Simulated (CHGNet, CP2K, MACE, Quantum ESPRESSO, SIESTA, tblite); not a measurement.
**WS2 on Al2O3(0001) (81 atoms): one interaction energy, many methods**

How much energy holds the two parts of WS2 on Al2O3(0001) (81 atoms) together at one geometry, and how far do cheaper bases, tight binding and learned potentials lie from plane waves?

The results are calculated values.

### Step 1. The cell

The cell holds 81 atoms (24 Al, 36 O, 7 W and 14 S), with edges of 8.41, 8.41 and 29.34 Å. Recipe: 1 layer(s) of WS2 at its own lattice constant on a slab of Al2O3(0001) strained in the plane by up to 1.0 % to a common cell of 61 Å^2; gaps of 2.95 Å as starting values, 15 Å of vacuum, lowest layers held; not relaxed, displaced by a Gaussian of 0.01 Å. Lattice constants are starting values near those of PBE. Regions: Al2O3(0001), 60 atoms; WS2, 21 atoms.

### Step 2. The reference input

Quantum ESPRESSO 7.5: Kohn-Sham DFT, PBE+D3(BJ), SSSP efficiency 1.3.0 pseudopotentials, plane waves. Its input, pw.in, for the unchanged cell:

```
&control
  calculation = 'scf'
  pseudo_dir = './pseudo'
  outdir = './tmp'
  disk_io = 'none'
  tprnfor = .true.
/
&system
  ibrav = 0
  nat = 81
  ntyp = 4
  ecutwfc = 60
  ecutrho = 480
  nosym = .true.
  occupations = 'smearing'
  smearing = 'fd'
  degauss = 0.003675
  vdw_corr = 'dft-d3'
  dftd3_version = 4
  dftd3_threebody = .false.
/
&electrons
  conv_thr = 4.0e-07
  electron_maxstep = 100
  mixing_beta = 0.4
  mixing_mode = 'local-TF'
  diagonalization = 'david'
/
ATOMIC_SPECIES
Al 26.982 Al.upf
O 15.999 O.upf
W 183.840 W.upf
S 32.060 S.upf
CELL_PARAMETERS angstrom
8.41349 0.00000 0.00000
4.20674 7.28630 0.00000
0.00000 0.00000 29.34161
ATOMIC_POSITIONS crystal
Al 0.33568 0.99916 0.25543
O 0.56273 0.87199 0.28365
O 0.56720 0.56356 0.28454
O 0.20283 0.89994 0.28373
[... 75 atom lines left out ...]
S 0.80988 0.95008 0.74467
S 0.80915 0.95195 0.63737
K_POINTS gamma
```

```console
$ OMP_NUM_THREADS=1 mpirun -np 4 pw.x -in pw.in > output.txt
```

Run time: 12 min. Hardware: 4 MPI ranks of Arm Neoverse V2, shared host; peak memory 8.4 GiB.

It converged with an r.m.s. force component of 1.2 eV/Å.

### Step 3. The levels

Every level solves the same cells as single points, and levels with atom-centred bases add cells with ghost atoms. CPU time is summed over a level's finished runs, on a host shared with the other runs, so it is rough; the force column is the median over cells of the r.m.s. difference of force components from the reference.

```
                       level                      basis or training data  k-points  runs finished  CPU time  peak memory (GiB)  force difference (meV/Å)
              QE, PBE+D3(BJ)     plane waves, SSSP efficiency, 60/480 Ry         Γ         7 of 7     4.6 h                8.4                 reference
CP2K double zeta, PBE+D3(BJ)        DZVP-UZH, GTH-PBE potentials, 600 Ry         Γ         9 of 9         -                  -                        46
             tblite GFN1-xTB  tight binding with its own dispersion term         Γ         7 of 7         -                  -                       581
               CHGNet r2SCAN           trained on r2SCAN plane-wave data         -         7 of 7         -                  -                       414
          MACE MP-0b3 medium          trained on PBE(+U) plane-wave data         -         7 of 7         -                  -                       169
```

The reference's own r.m.s. force component runs from 215 to 1476 meV/Å over these cells.

### Step 4. Interaction energy

Whole cell less its two parts, each frozen at its place in the whole and solved in the same cell at the same level, so that each level's energy zero cancels. The face is 61.30 Å²; the nearest atoms of the two parts stand 3.13 Å apart. Counterpoise: each part solved again with the other's basis functions left in place, without its atoms.

```csv
level,interaction (eV),per area (meV/Å²),with counterpoise (meV/Å²),pairwise dispersion term (meV/Å²),the rest (meV/Å²),"net force on the upper part, outwards (eV/Å)"
"QE, PBE+D3(BJ)",-2.290,-37.4,-,-23.6,-13.8,-2.05
"CP2K double zeta, PBE+D3(BJ)",-2.337,-38.1,-36.2,-23.3,-14.8,-2.02
tblite GFN1-xTB,-6.522,-106.4,-,-,-,-4.58
CHGNet r2SCAN,-0.695,-11.3,-,-,-,-0.38
MACE MP-0b3 medium,-0.073,-1.2,-,-,-,-1.32
```

The rest is the uncorrected interaction less the dispersion term. Worked for the reference: -53171.4375 eV for the whole, less -33397.6286 and -19771.5188 eV for the parts, leaves -2.2901 eV; over 61.30 Å² that is -37.4 meV/Å², or -0.60 J/m².

### Step 5. Moving the upper part

The upper part is moved rigidly along the normal; energies are in meV/Å², less that of the unmoved cell at the same level, with no counterpoise.

```csv
level,-0.3 Å,+0.4 Å,+1.2 Å,+3 Å
"QE, PBE+D3(BJ)",-10.74,11.46,24.14,32.70
"CP2K double zeta, PBE+D3(BJ)",-10.53,11.34,24.18,33.54
tblite GFN1-xTB,-24.78,25.57,56.76,78.76
CHGNet r2SCAN,-1.14,2.95,9.14,11.34
MACE MP-0b3 medium,-9.21,4.28,3.60,1.19
```

### Step 6. Outcome

With plane waves (PBE+D3(BJ)) the parts bind by 37.4 meV/Å² at this geometry: the dispersion term gives -23.6 and the rest -13.8 meV/Å². The reference's net force on the upper part is 2.0 eV/Å towards the lower one, so its minimum lies at another spacing. CP2K double zeta, PBE+D3(BJ) gives -38.1 meV/Å²; counterpoise takes 2.0 off the binding and leaves -36.2, farther from the reference, which lies between the two.

CP2K double zeta, PBE+D3(BJ) shares the reference's dispersion term within 1 meV/Å², so agreement with it tests only the rest. The learned potentials give -11.3 (CHGNet r2SCAN) and -1.2 (MACE MP-0b3 medium) meV/Å². They carry no dispersion term, so the fair yardstick is the reference without it, -13.8 meV/Å² (a potential trained on r2SCAN data answers to another functional). MACE MP-0b3 medium lies over 10 meV/Å² from it. tblite GFN1-xTB gives -106.4 meV/Å², 2.8 times the reference. Among the positions run, the reference is lowest at -0.3 Å, an end of the range, and so are the 4 other levels that ran the same positions.

**Limits.** The parts are frozen, so their deformation isn't counted. Without counterpoise, atom-centred bases tend to overbind, since each part borrows the other's functions; counterpoise can overcorrect a small basis. The parts also feel their periodic images across the vacuum, and no dipole correction is made. No level relaxed the geometry, so these aren't equilibrium binding energies. The reference samples only Γ, in a cell whose shortest periodic width is 7 Å. Spin–orbit coupling is left out, which matters for the levels of the heavy elements. The reference isn't exact: its cutoffs and mesh weren't converged further here. Training data of the kind PBE(+U) carry a Hubbard term for W in oxides and fluorides, which the DFT levels here lack. The learned potentials mimic data converged in k, so the sampling error of the reference's coarse mesh counts against them here, while programs on the same mesh share it. The reference has no spin polarisation, so local moments can't form. Where levels are smeared, the DFT runs use Fermi–Dirac occupations at 580 K (0.05 eV), and energies are free energies.

[Logs are printed without paths, hosts, clocks, repeated set-up lines and the standing remarks that a program may print on its own settings, such as how far it seeks lower states.]

[Hosts, paths, dates, database ids (printed as entryN), source tags and the programs' standing remarks are cut or masked in the printed files.]
